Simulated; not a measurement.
# Linear and quadratic Stark coefficients of the band gap in a hypothetical 1T-CdClI monolayer

I want to know how far a gate could tune the gap of a CdClI sheet with chlorine on one face and iodine on the other. The compound is hypothetical: its cell was built on the 1T structure type and relaxed. I fit the computed gaps at three fields along the normal, then try the fit on a fourth field that I kept out.

## From the field to a straight line

A field $F$ along $z$ adds $eFz$ to an electron's energy. I take $F$ as the field in the vacuum outside; the induced charge lessens it inside, and I put that screening into one constant, $\varepsilon_{\rm eff}$. To first order each band edge moves with the centre of its state, so the gap moves by

$$\Delta E_g^{(1)}=\frac{eF\,(z_c-z_v)}{\varepsilon_{\rm eff}} .$$

An inversion centre or a horizontal mirror plane would make this term vanish. The two unlike faces allow it.

To second order the field mixes each edge state $n$ with others at the same in-plane wavevector:

$$\Delta E_n^{(2)}=\frac{e^2F^2}{\varepsilon_{\rm eff}^2}\sum_{m\ne n}\frac{|\langle m|z|n\rangle|^2}{E_n-E_m}.$$

I stop there, assuming the field is weak enough for higher orders to be small. Then

$$E_g=E_0+aF+bF^2,\qquad Y\equiv\frac{E_g-E_0}{F}=a+bF .$$

Since $a$ is an energy per field, $|a|$ in eV per V/Å is a length in Å: the separation of electron and hole, divided by the screening.

| quantity | symbol | value | unit | origin |
| --- | --- | --- | --- | --- |
| gap without field | $E_0$ | 2.4247 | eV | computed [1] |
| withheld field, as in the vacuum outside | $F^*$ | 0.5 | V/Å | setting of the series |
| distance between the outermost atomic planes | $t$ | 3.157 | Å | computed [1] |

[1] Computed: unnamed code, plane-wave DFT, PBE-D4, built-in PAW.

## The fit

The atoms stay at their zero-field places, so only the electrons respond.

Fitted rows; u = F less its mean, w = Y less its mean; the sums of the last two columns are S_xx and S_xy (computed: unnamed code, plane-wave DFT, PBE-D4, built-in PAW):

| E_g (eV) | F (V/Å) | Y (e Å) | u | w | u² | u·w |
| --- | --- | --- | --- | --- | --- | --- |
| 2.3458 | −0.30 | 0.263 | −0.200 | 0.0117 | 0.040000 | −0.0023400 |
| 2.3995 | −0.10 | 0.252 | 0.000 | 0.0007 | 0.000000 | 0.0000000 |
| 2.4486 | 0.10 | 0.239 | 0.200 | −0.0123 | 0.040000 | −0.0024600 |
| sum | −0.30 | 0.754 |  |  | 0.080000 | −0.0048000 |
| mean | −0.100 | 0.2513 |  |  |  |  |

The slope is

$$b=\frac{S_{xy}}{S_{xx}}=\frac{-0.0048000}{0.080000}=-0.0600\ e\,\text{Å}^2/\text{V},$$

and the intercept, from the means of the table, is

$$a=\bar Y-b\bar X=0.2513-(-0.0600)(-0.100)=0.2453\ e\,\text{Å}.$$

## What the coefficients say of the edge states

The positive $a$ puts the centre of the conduction edge further along $+z$ than that of the valence edge. Turning the layer over would reverse this sign and leave $b$ alone. As a share of the distance between the outer atomic planes,

$$\frac{|a|}{t}=\frac{0.2453}{3.157}=0.078 .$$

Is this small because of screening, or because the states lie close together? If I take a rough electronic screening of 3, the bare separation is about 0.7 Å, less than a quarter of the thickness. With screening of that size, an electron and a hole on opposite faces would give a much larger $a$, so their centres probably lie well within the thickness of each other. The fit alone gives only the screened separation, not the two factors apart.

The negative $b$ means that the gap-narrowing part of the mixing wins. Higher conduction states push the conduction edge down, and deeper valence states push the valence edge up. Mixing across the gap would widen it.

With 1 V/nm equal to 0.1 V/Å, the tuning at small field is

$$\frac{dE_g}{dF}=0.2453\times0.1\times10^3=24.5\ \text{meV per V/nm}.$$

## Prediction for the withheld field

With both terms,

$$E^*=2.4247+0.5000\,[0.2453+(-0.0600)(0.5000)]=2.532\ \text{eV}.$$

With the linear term alone,

$$E^*_{\rm lin}=2.4247+0.2453\times0.5000=2.547\ \text{eV}.$$

This reaches well beyond the last fitted field, so I also want an error bar.

Residuals of the line, Y less (intercept + slope × F) (arithmetic):

| F | Y | line | residual |
| --- | --- | --- | --- |
| −0.30 | 0.263 | 0.2633 | −0.0003 |
| −0.10 | 0.252 | 0.2513 | 0.0007 |
| 0.10 | 0.239 | 0.2393 | −0.0003 |

I square the three residuals, add them, divide by $n-2=1$ and take the root:

$$s=\sqrt{0.0003^2+0.0007^2+0.0003^2}=8.2\times10^{-4}\ e\,\text{Å}.$$

At the withheld field the standard error of $Y$ is

$$\sigma_{\rm pred}=s\sqrt{1+\frac13+\frac{(0.5000+0.100)^2}{0.080000}}
=8.2\times10^{-4}\sqrt{1+\frac13+4.500}=0.0020\ e\,\text{Å}.$$

Multiplied by the field, that is about 0.001 eV in the gap.

| step | symbol | value | unit |
| --- | --- | --- | --- |
| slope, the quadratic coefficient | $b$ | −0.0600 | e Å²/V |
| intercept, the linear coefficient | $a$ | 0.2453 | e Å |
| scatter about the line | $s$ | 8.2×10⁻⁴ | e Å |
| predicted gap, linear and quadratic terms | $E^*$ | 2.532 | eV |
| predicted gap, linear term alone | $E^*_{\rm lin}$ | 2.547 | eV |
| standard error of Y at the withheld field | $\sigma_{\rm pred}$ | 0.0020 | e Å |
| effective separation as a share of the thickness | $∣a∣/t$ | 0.078 | – |
| tuning of the gap per V/nm at small field | $dE_g/dF$ | 24.5 | meV per V/nm |

| quantity | estimate | reference | unit | estimate less reference |
| --- | --- | --- | --- | --- |
| gap at 0.5 V/Å, two terms | 2.532 | 2.528 (a) | eV | +0.0040 |
| the same, linear term alone | 2.547 | 2.528 (a) | eV | +0.019 |

(a) Full calculation of the withheld field, by the program, plane-wave DFT, PBE-D4, built-in PAW.

## What the miss says

The reference is a full calculation at the same level as the fitted gaps. It tests the field law, not the size of the gap, which a semilocal functional makes too small.

The quadratic term removes most of the linear estimate's excess. What remains, 0.0040 eV too high, is about four standard errors. With a single degree of freedom that is weak evidence: random Gaussian noise would give a ratio at least this large about once in six trials.

One candidate is the next order, a term $cF^2$ in $Y$. For evenly spaced rows the line leaves $c(u^2-\overline{u^2})$, with $\overline{u^2}\approx0.027$. This is $-0.027c$ at the middle row and about $+0.33c$ at the withheld field. The middle residual of 0.0007 would make $c$ negative and lower the predicted gap by about 0.004 eV, as much as the miss. But most of that residual is rounding: with more digits in the gaps it shrinks to about 0.0002, and the cubic term then accounts for less than half of the miss.

Rounding does not explain the rest, since the extra digits leave the miss itself at about 0.004 eV. Nor does an error in a single gap fit well. The row at 0.10 V/Å has weight $1/3+0.6\times0.2/0.08\approx1.8$ in the predicted $Y$, so an error in its gap reaches the prediction about ninefold, and some 0.0005 eV there would produce the whole miss. But it would also shift the middle residual by about 0.0017, far more than is seen.

That leaves still higher orders as the likelier cause. In the full calculations the next empty level at the zone centre lies about 2.3 eV above the conduction edge at 0.10 V/Å, but only about 1.7 eV above it at 0.5 V/Å. A nearer level can push the edge down harder than a fixed $b$ allows. This has the right sign, but I have not shown that it has the right size.

For this sheet, then, two coefficients describe the computed gap to a few meV even at 0.5 V/Å, and a gate tunes it only weakly. I would not carry them unchanged to a real device. In a static field the ions also move and add screening, and spin–orbit coupling, left out here, should alter a valence edge with iodine character.

Wall times in the study that this comes from, which may hold more runs than are used here (PBE-D4, CdICl, 3 atoms, k-mesh 12×12×1, cutoff 420 eV), all on 4 threads of AMD EPYC 7B13 (Zen 3), shared host:

| run | runs | wall time |
| --- | --- | --- |
| SCF, bands and DOS | 2 | 11 to 12 s each |
| SCF and bands | 3 | 7.3 to 7.6 s each |
